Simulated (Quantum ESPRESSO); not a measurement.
# Ca2Si (Fm-3m): modes at Γ and the response to a field, part 2 of 4

Aim: the zone-centre modes of Ca2Si (Fm-3m).

Quantum ESPRESSO 7.5; DFT LDA, scalar-relativistic, plane waves, GBRV ultrasoft pseudopotentials.

So far. Step 2 (A probe with smearing): A gap of 0.50 eV opens on this mesh, so the crystal is taken as an insulator; the start stands at -2.7 GPa. Step 4 (Self-consistent run for the response): The cell stands at -0.009 GPa, close enough for phonons.

**5. Linear response at Γ**

At q = 0 one unit cell holds all displacements; symmetry groups them into irreducible representations that are solved one by one. The response to a field gives ε∞ and the Born charges, which polar modes need.

ph.in

```
phonons
&inputph
   prefix = 'x'
   outdir = './tmp'
   fildyn = 'g.dyn'
   tr2_ph = 1.0d-18
   epsil = .true.
/
0.000000000000 0.000000000000 0.000000000000
```

Started as:

```bash
OMP_NUM_THREADS=1 mpirun -n 4 ph.x -nk 4 -in ph.in > ph.out
```

The log of the run:

```text
[banners, grids, parts of the stress and lines that vanish by symmetry left out]
[banner, memory and clock lines left out]
Program PHONON v.7.5

     ./tmp/x.save/

     IMPORTANT: XC functional enforced from input :
     Exchange-correlation= PZ
                           (   1   1   0   0   0   0   0)
     Any further DFT definition will be discarded
     Please, verify this is what you really want

     G-vector sticks info

     Check: negative core charge=   -0.000001
     Reading collected, re-writing distributed wavefunctions in ./tmp/

     Number and degeneracy of irreps per q-point
       N         xq(1)         xq(2)         xq(3)   N irreps
       1   0.000000000   0.000000000   0.000000000       3
        3   3   3

     Calculation of q =    0.0000000   0.0000000   0.0000000

     phonons

     bravais-lattice index     =            0
     lattice parameter (alat)  =       9.3550  a.u.
     unit-cell volume          =     578.9234 (a.u.)^3
     number of atoms/cell      =            3
     number of atomic types    =            2
     kinetic-energy cut-off    =      50.0000  Ry
     charge density cut-off    =     400.0000  Ry
     convergence threshold     =      1.0E-18
     beta                      =       0.7000
     number of iterations used =            4
     Exchange-correlation= PZ
                           (   1   1   0   0   0   0   0)

     celldm(1)=    9.35503  celldm(2)=    0.00000  celldm(3)=    0.00000
     celldm(4)=    0.00000  celldm(5)=    0.00000  celldm(6)=    0.00000

     crystal axes: (cart. coord. in units of alat)
               a(1) = ( -0.7071  0.0000  0.7071 )
               a(2) = (  0.0000  0.7071  0.7071 )
               a(3) = ( -0.7071  0.7071  0.0000 )

     reciprocal axes: (cart. coord. in units 2 pi/alat)
               b(1) = ( -0.7071 -0.7071  0.7071 )
               b(2) = (  0.7071  0.7071  0.7071 )
               b(3) = ( -0.7071  0.7071 -0.7071 )

     Atoms inside the unit cell:

     Cartesian axes

     site n.  atom      mass           positions (alat units)
        1  Ca     40.0780   tau(    1) = (   -0.35355    0.35355    0.35355  )
        2  Ca     40.0780   tau(    2) = (   -1.06066    1.06066    1.06066  )
        3  Si     28.0850   tau(    3) = (    0.00000    0.00000    0.00000  )

     Computing dynamical matrix for
                    q = (   0.0000000   0.0000000   0.0000000 )

     49 Sym.Ops. (with q -> -q+G )

     G cutoff =  886.7292  (  78343 G-vectors)     FFT grid: ( 60, 60, 60)
     G cutoff =  443.3646  (  27581 G-vectors)  smooth grid: ( 45, 45, 45)
     number of k points=    29
                       cart. coord. in units 2pi/alat
        k(    1) = (   0.0000000   0.0000000   0.0000000), wk =   0.0039062
        k(    2) = (  -0.0883883   0.0883883  -0.0883883), wk =   0.0312500
        k(    3) = (  -0.1767767   0.1767767  -0.1767767), wk =   0.0312500
        [... further k-points left out ...]

     PseudoPot. # 1 for Ca read from file:
     ./pseudo/Ca.upf
     Pseudo is Ultrasoft + core correction, Zval = 10.0
     Using radial grid of  845 points,  6 beta functions with:
                l(1) =   0
                l(2) =   0
                l(3) =   1
                l(4) =   1
                l(5) =   2
                l(6) =   2
     Q(r) pseudized with  8 coefficients,  rinner =    1.500   1.500   1.500
                                                       1.500   1.500

     PseudoPot. # 2 for Si read from file:
     ./pseudo/Si.upf
     Pseudo is Ultrasoft + core correction, Zval =  4.0
     Using radial grid of  899 points,  6 beta functions with:
                l(1) =   0
                l(2) =   0
                l(3) =   1
                l(4) =   1
                l(5) =   2
                l(6) =   2
     Q(r) pseudized with  8 coefficients,  rinner =    0.900   0.900   0.900
                                                       0.900   0.900

     Mode symmetry, O_h (m-3m)  point group:

     Electric field:
     Dielectric constant
     Born effective charges as d Force / d E

     Atomic displacements:
     There are    3 irreducible representations

     Representation     1      3 modes -  To be done

     Representation     2      3 modes -  To be done

     Representation     3      3 modes -  To be done

     Alpha used in Ewald sum =   2.8000

     Electric Fields Calculation

      iter #   1   av.it.:   7.5
      thresh= 1.000E-02 alpha_mix =  0.700 |ddv_scf|^2 =  7.249E-07

      iter #   2   av.it.:  14.0
      thresh= 8.514E-05 alpha_mix =  0.700 |ddv_scf|^2 =  2.102E-07

      iter #   3   av.it.:  13.1
      thresh= 4.585E-05 alpha_mix =  0.700 |ddv_scf|^2 =  3.724E-10

      iter #   4   av.it.:  14.6
      thresh= 1.930E-06 alpha_mix =  0.700 |ddv_scf|^2 =  2.451E-11

      iter #   5   av.it.:  14.5
      thresh= 4.951E-07 alpha_mix =  0.700 |ddv_scf|^2 =  8.162E-13

      iter #   6   av.it.:  14.3
      thresh= 9.034E-08 alpha_mix =  0.700 |ddv_scf|^2 =  9.023E-15

      iter #   7   av.it.:  14.4
      thresh= 9.499E-09 alpha_mix =  0.700 |ddv_scf|^2 =  1.251E-16

      iter #   8   av.it.:  14.8
      thresh= 1.119E-09 alpha_mix =  0.700 |ddv_scf|^2 =  7.745E-19

     End of electric fields calculation

          Dielectric constant in cartesian axis

          (      15.284967551       0.000000000      -0.000000000 )
          (       0.000000000      15.284967551      -0.000000000 )
          (       0.000000000      -0.000000000      15.284967551 )

          Effective charges (d Force / dE) in cartesian axis without acoustic sum rule applied (asr)

           atom    1  Ca    Mean Z*:        1.97148
      Ex  (        1.97148        0.00000       -0.00000 )
      Ey  (        0.00000        1.97148       -0.00000 )
      Ez  (       -0.00000       -0.00000        1.97148 )
           atom    2  Ca    Mean Z*:        1.97148
      Ex  (        1.97148        0.00000        0.00000 )
      Ey  (        0.00000        1.97148        0.00000 )
      Ez  (        0.00000        0.00000        1.97148 )
           atom    3  Si    Mean Z*:       -3.96373
      Ex  (       -3.96373       -0.00000        0.00000 )
      Ey  (       -0.00000       -3.96373       -0.00000 )
      Ez  (        0.00000       -0.00000       -3.96373 )

          Effective charges Sum: Mean:       -0.02077
             -0.02077        0.00000        0.00000
              0.00000       -0.02077       -0.00000
              0.00000        0.00000       -0.02077

          Effective charges (d Force / dE) in cartesian axis with asr applied:
           atom    1  Ca    Mean Z*:        1.97840
      E*x (        1.97840        0.00000       -0.00000 )
      E*y (        0.00000        1.97840       -0.00000 )
      E*z (       -0.00000       -0.00000        1.97840 )
           atom    2  Ca    Mean Z*:        1.97840
      E*x (        1.97840        0.00000        0.00000 )
      E*y (        0.00000        1.97840        0.00000 )
      E*z (        0.00000        0.00000        1.97840 )
           atom    3  Si    Mean Z*:       -3.95681
      E*x (       -3.95681       -0.00000        0.00000 )
      E*y (       -0.00000       -3.95681       -0.00000 )
      E*z (        0.00000       -0.00000       -3.95681 )

     Representation #   1 modes #   1   2   3

     Self-consistent Calculation

      iter #   1   av.it.:   7.5
      thresh= 1.000E-02 alpha_mix =  0.700 |ddv_scf|^2 =  3.875E-07

      iter #   2   av.it.:  14.6
      thresh= 6.225E-05 alpha_mix =  0.700 |ddv_scf|^2 =  9.436E-08

      iter #   3   av.it.:  14.2
      thresh= 3.072E-05 alpha_mix =  0.700 |ddv_scf|^2 =  3.992E-11

      iter #   4   av.it.:  14.7
      thresh= 6.319E-07 alpha_mix =  0.700 |ddv_scf|^2 =  2.570E-13

      iter #   5   av.it.:  14.4
      thresh= 5.069E-08 alpha_mix =  0.700 |ddv_scf|^2 =  3.276E-15

      iter #   6   av.it.:  14.4
      thresh= 5.724E-09 alpha_mix =  0.700 |ddv_scf|^2 =  7.847E-18

[...]
End of self-consistent calculation

     Convergence has been achieved

     Representation #   2 modes #   4   5   6

     Self-consistent Calculation

[...]
End of self-consistent calculation

     Convergence has been achieved

     Representation #   3 modes #   7   8   9

     Self-consistent Calculation

[...]
iter #   2   av.it.:  15.2
      thresh= 4.481E-05 alpha_mix =  0.700 |ddv_scf|^2 =  3.701E-08

      iter #   3   av.it.:  15.1
      thresh= 1.924E-05 alpha_mix =  0.700 |ddv_scf|^2 =  4.896E-10

      iter #   4   av.it.:  14.5
      thresh= 2.213E-06 alpha_mix =  0.700 |ddv_scf|^2 =  1.301E-11

      iter #   5   av.it.:  14.7
      thresh= 3.608E-07 alpha_mix =  0.700 |ddv_scf|^2 =  6.983E-14

      iter #   6   av.it.:  15.2
      thresh= 2.643E-08 alpha_mix =  0.700 |ddv_scf|^2 =  4.540E-16

      iter #   7   av.it.:  14.4
      thresh= 2.131E-09 alpha_mix =  0.700 |ddv_scf|^2 =  7.760E-18

      iter #   8   av.it.:  14.8
      thresh= 2.786E-10 alpha_mix =  0.700 |ddv_scf|^2 =  1.957E-19

     End of self-consistent calculation

     Convergence has been achieved

     Number of q in the star =    1
     List of q in the star:
          1   0.000000000   0.000000000   0.000000000

          Dielectric constant in cartesian axis

          (      15.284967551       0.000000000      -0.000000000 )
          (       0.000000000      15.284967551      -0.000000000 )
          (       0.000000000      -0.000000000      15.284967551 )

          Effective charges (d Force / dE) in cartesian axis without acoustic sum rule applied (asr)

           atom    1  Ca    Mean Z*:        1.97148
      Ex  (        1.97148        0.00000       -0.00000 )
      Ey  (        0.00000        1.97148       -0.00000 )
      Ez  (       -0.00000       -0.00000        1.97148 )
           atom    2  Ca    Mean Z*:        1.97148
      Ex  (        1.97148        0.00000        0.00000 )
      Ey  (        0.00000        1.97148        0.00000 )
      Ez  (        0.00000        0.00000        1.97148 )
           atom    3  Si    Mean Z*:       -3.96373
      Ex  (       -3.96373       -0.00000        0.00000 )
      Ey  (       -0.00000       -3.96373       -0.00000 )
      Ez  (        0.00000       -0.00000       -3.96373 )

          Effective charges Sum: Mean:       -0.02077
             -0.02077        0.00000        0.00000
              0.00000       -0.02077       -0.00000
              0.00000        0.00000       -0.02077

          Effective charges (d Force / dE) in cartesian axis with asr applied:
           atom    1  Ca    Mean Z*:        1.97840
      E*x (        1.97840        0.00000       -0.00000 )
      E*y (        0.00000        1.97840       -0.00000 )
      E*z (       -0.00000       -0.00000        1.97840 )
           atom    2  Ca    Mean Z*:        1.97840
      E*x (        1.97840        0.00000        0.00000 )
      E*y (        0.00000        1.97840        0.00000 )
      E*z (        0.00000        0.00000        1.97840 )
           atom    3  Si    Mean Z*:       -3.95681
      E*x (       -3.95681       -0.00000        0.00000 )
      E*y (       -0.00000       -3.95681       -0.00000 )
      E*z (        0.00000       -0.00000       -3.95681 )

     Diagonalizing the dynamical matrix

     q = (    0.000000000   0.000000000   0.000000000 )

 **************************************************************************
     freq (    1) =      -0.267904 [THz] =      -8.936315 [cm-1]
     freq (    2) =      -0.267904 [THz] =      -8.936315 [cm-1]
     freq (    3) =      -0.267904 [THz] =      -8.936315 [cm-1]
     freq (    4) =       5.853974 [THz] =     195.267551 [cm-1]
     freq (    5) =       5.853974 [THz] =     195.267551 [cm-1]
     freq (    6) =       5.853974 [THz] =     195.267551 [cm-1]
     freq (    7) =       6.852204 [THz] =     228.564920 [cm-1]
     freq (    8) =       6.852204 [THz] =     228.564920 [cm-1]
     freq (    9) =       6.852204 [THz] =     228.564920 [cm-1]
 **************************************************************************

     Mode symmetry, O_h (m-3m)  point group:

     freq (   1-   3) =         -8.9  [cm-1]   --> T_1u G_15  G_4- I
     freq (   4-   6) =        195.3  [cm-1]   --> T_2g G_25' G_5+ R
     freq (   7-   9) =        228.6  [cm-1]   --> T_1u G_15  G_4- I
```

Wall time 4.9 min (4 MPI ranks of Intel Xeon Platinum 8488C (Sapphire Rapids), shared host).

This step gave:

| Property | Result |
| --- | --- |
| miss of the charge sum rule | 0.02077 e |
| largest acoustic frequency at the zone centre before the sum rule | -8.94 cm⁻¹ |
| highest optical zone-centre mode (no LO-TO term) | 228.6 cm⁻¹ |
| lowest optical zone-centre mode | 195.3 cm⁻¹ |
| mean high-frequency dielectric constant | 15.29 |
| largest Born charge in size (third of the trace) | 3.964 e |

Born charge (rows field, columns displacement), before the sum rule (e), principal values of the symmetric part by kind of site:

```tsv
atom	atoms with these values	low	middle	high	mean
Ca1	2	1.97	1.97	1.97	1.97
Si3	1	-3.96	-3.96	-3.96	-3.96
```

In full for Si3:

```
-3.96  0.00  0.00
 0.00 -3.96  0.00
 0.00  0.00 -3.96
```

High-frequency dielectric tensor:

```
15.29  0.00  0.00
 0.00 15.29  0.00
 0.00  0.00 15.29
```

The acoustic modes at Γ come out as far as 8.9 cm⁻¹ from zero, where they should vanish, a small numerical error; the Born charges miss their sum rule by 0.021 e, which is fair.

**6. Modes with the sum rule**

A rigid shift of the crystal must cost nothing, but grids and finite bases break this; the acoustic sum rule is imposed before the matrix is diagonalised again. With Born charges the intensities follow, and the static dielectric tensor.

dynmat.in

```
&input
   fildyn = 'g.dyn'
   asr = 'simple'
   fileig = 'dynmat.eig'
   lperm = .true.
/
```

Started as:

```bash
dynmat.x -in dynmat.in > dynmat.out
```

The log of the run:

```text
[banner, memory and clock lines left out]
Program DYNMAT v.7.5

     Reading Dynamical Matrix from file g.dyn
     ...Force constants read
     ...epsilon and Z* read
     A direction for q was not specified:TO-LO splitting will be absent

     Polarizability (A^3 units)
     multiply by 0.173561 for Clausius-Mossotti correction
        97.520045    0.000000    0.000000
         0.000000   97.520045   -0.000000
        -0.000000   -0.000000   97.520045

     IR activities are in (D/A)^2/amu units

# mode   [cm-1]    [THz]      IR
    1     -0.00   -0.0000    0.0000
    2     -0.00   -0.0000    0.0000
    3      0.00    0.0000    0.0000
    4    195.54    5.8621    0.0000
    5    195.54    5.8621    0.0000
    6    195.54    5.8621    0.0000
    7    228.64    6.8543   17.3676
    8    228.64    6.8543   17.3676
    9    228.64    6.8543   17.3676

Electronic dielectric permittivity tensor (relative, adimensional)
        15.284968    0.000000    0.000000
         0.000000   15.284968   -0.000000
        -0.000000   -0.000000   15.284968

 ... with zone-center polar mode contributions
        23.544962    0.000000    0.000000
         0.000000   23.544962    0.000000
         0.000000    0.000000   23.544962

[end of the log left out, with the tail of the file of modes that dynmat.x writes under the same name]
```

The job ended after 0.67 s (1 thread).

This step gave:

- lowest optical zone-centre mode: 195.5 cm⁻¹
- mean static dielectric constant: 23.55

Unit eigenvectors of the mass-weighted matrix after the sum rule; no LO-TO term. Modes at Γ, with each element's share of the kinetic energy:

```tsv
mode	frequency (cm⁻¹)	symmetry	Ca %	Si %
1	0.0	acoustic	74	26
2	0.0	acoustic	74	26
3	0.0	acoustic	74	26
4	195.5	T2g	100	0
5	195.5	T2g	100	0
6	195.5	T2g	100	0
7	228.6	T1u	26	74
8	228.6	T1u	26	74
9	228.6	T1u	26	74
```

Displacements in mode 6 (195.5 cm⁻¹), the largest set to 1:
```
Ca1  0.00 -0.35  1.00
Ca2  0.00  0.35 -1.00
Si3  0.00  0.00  0.00
```

Displacements in mode 8 (228.6 cm⁻¹), the largest set to 1:
```
Ca1  0.00  0.00 -0.35
Ca2  0.00  0.00 -0.35
Si3  0.00  0.00  1.00
```

Degenerate modes summed, no LO-TO term. Lines of the infrared spectrum (strongest = 100):

```tsv
position (cm⁻¹)	lines merged	label	IR intensity, relative
196	3	T2g	0.0
229	3	T1u	100
```

Static dielectric tensor (ions relaxed, fixed cell):

```
23.55  0.00  0.00
 0.00 23.55  0.00
 0.00  0.00 23.55
```

The rule moves no optical mode by more than 0.3 cm⁻¹.

**7. The LO-TO splitting (1 0 0)**

A longitudinal polar mode sets up a macroscopic field that stiffens it; the term hangs on the direction from which q goes to zero.

dynmat.in

```
&input
   fildyn = 'g.dyn'
   asr = 'simple'
   fileig = 'dynmat.eig'
   q(1) = 1.0
   q(2) = 0.0
   q(3) = 0.0
/
```

Started as:

```bash
dynmat.x -in dynmat.in > dynmat.out
```

The log of the run:

```text
[banner, memory and clock lines left out]
Program DYNMAT v.7.5

     Reading Dynamical Matrix from file g.dyn
     ...Force constants read
     ...epsilon and Z* read

     Polarizability (A^3 units)
     multiply by 0.173561 for Clausius-Mossotti correction
        97.520045    0.000000    0.000000
         0.000000   97.520045   -0.000000
        -0.000000   -0.000000   97.520045

     IR activities are in (D/A)^2/amu units

# mode   [cm-1]    [THz]      IR
    1     -0.00   -0.0000    0.0000
    2     -0.00   -0.0000    0.0000
    3      0.00    0.0000    0.0000
    4    195.54    5.8621    0.0000
    5    195.54    5.8621    0.0000
    6    195.54    5.8621    0.0000
    7    228.64    6.8543   17.3676
    8    228.64    6.8543   17.3676
    9    283.77    8.5071   17.3676

[end of the log left out, with the tail of the file of modes that dynmat.x writes under the same name]
```

Elapsed: 0.63 s, on 1 thread.

Read from the output:

```yaml
highest_mode_moved_by_the_lo_to_term: 283.8 cm⁻¹
```

Zone-centre frequencies as printed; negative means imaginary. Modes:

```tsv
mode	frequency (cm⁻¹)
1	0
2	0
3	0
4	195.5
5	195.5
6	195.5
7	228.6
8	228.6
9	283.8
```

The field moves one mode, from 229 to 284 cm⁻¹; the others stay.

**8. Self-consistent run for the response, volume × 0.94**

Bonds stiffen under compression, so frequencies follow the volume; the atoms are not relaxed anew.

scf.in

```
&control
   calculation = 'scf'
   prefix = 'x'
   outdir = './tmp'
   pseudo_dir = './pseudo'
   tprnfor = .true.
   tstress = .true.
/
&system
   ibrav = 0
   nat = 3
   ntyp = 2
   ecutwfc = 50.0
   ecutrho = 400.0
   occupations = 'fixed'
   nbnd = 14
/
&electrons
   conv_thr = 1.0d-12
   mixing_beta = 0.7
   electron_maxstep = 100
/
ATOMIC_SPECIES
 Ca     40.0780  Ca.upf
 Si     28.0850  Si.upf
CELL_PARAMETERS angstrom
    -3.429052381    0.000000000    3.429052381
     0.000000000    3.429052381    3.429052381
    -3.429052381    3.429052381    0.000000000
ATOMIC_POSITIONS crystal
 Ca     0.250000000   0.250000000   0.250000000
 Ca     0.750000000   0.750000000   0.750000000
 Si     0.000000000   0.000000000   0.000000000
K_POINTS automatic
 8 8 8 0 0 0
```

Started as:

```bash
OMP_NUM_THREADS=1 mpirun -n 4 pw.x -nk 4 -in scf.in > scf.out
```

The log of the run:

```text
[banners, grids, parts of the stress and lines that vanish by symmetry left out]
[banner, memory and clock lines left out]
Program PWSCF v.7.5

[...]
kinetic-energy cutoff     =      50.0000  Ry
     charge density cutoff     =     400.0000  Ry
     scf convergence threshold =      1.0E-12
[...]
Exchange-correlation= SLA  PZ   NOGX NOGC
                           (   1   1   0   0   0   0   0)
[...]
48 Sym. Ops., with inversion, found
[...]
number of k points=    29
[...]
End of self-consistent calculation
[...]
highest occupied, lowest unoccupied level (ev):     6.0909    6.3839
!    total energy              =    -159.55086410 Ry
[...]
convergence has been achieved in  12 iterations
[...]
atom    1 type  1   force =    -0.00000000   -0.00000000   -0.00000000
     atom    2 type  1   force =     0.00000000    0.00000000    0.00000000
     atom    3 type  2   force =    -0.00000000   -0.00000000   -0.00000000
     Total force =     0.000000     Total SCF correction =     0.000000
[...]
total   stress  (Ry/bohr**3)                   (kbar)     P=       29.21
[...]
XML data file, charge density, pseudopotentials, collected wavefunctions
```

It took 14 s on 4 MPI ranks.

This step gave:

| Quantity | Value |
| --- | --- |
| volume per atom | 26.88 Å³ |
| pressure | 2.921 GPa |
| gap on the k-mesh | 0.2930 eV |

(Continued in part 3 of 4.)

[Host names and launcher messages were left out of these logs when they were recorded.]

[Logs are printed without paths, hosts, clocks, repeated set-up lines and the standing remarks that a program may print on its own settings, such as how far it seeks lower states.]

[Hosts, paths, dates, database ids (printed as entryN), source tags and the programs' standing remarks are cut or masked in the printed files.]
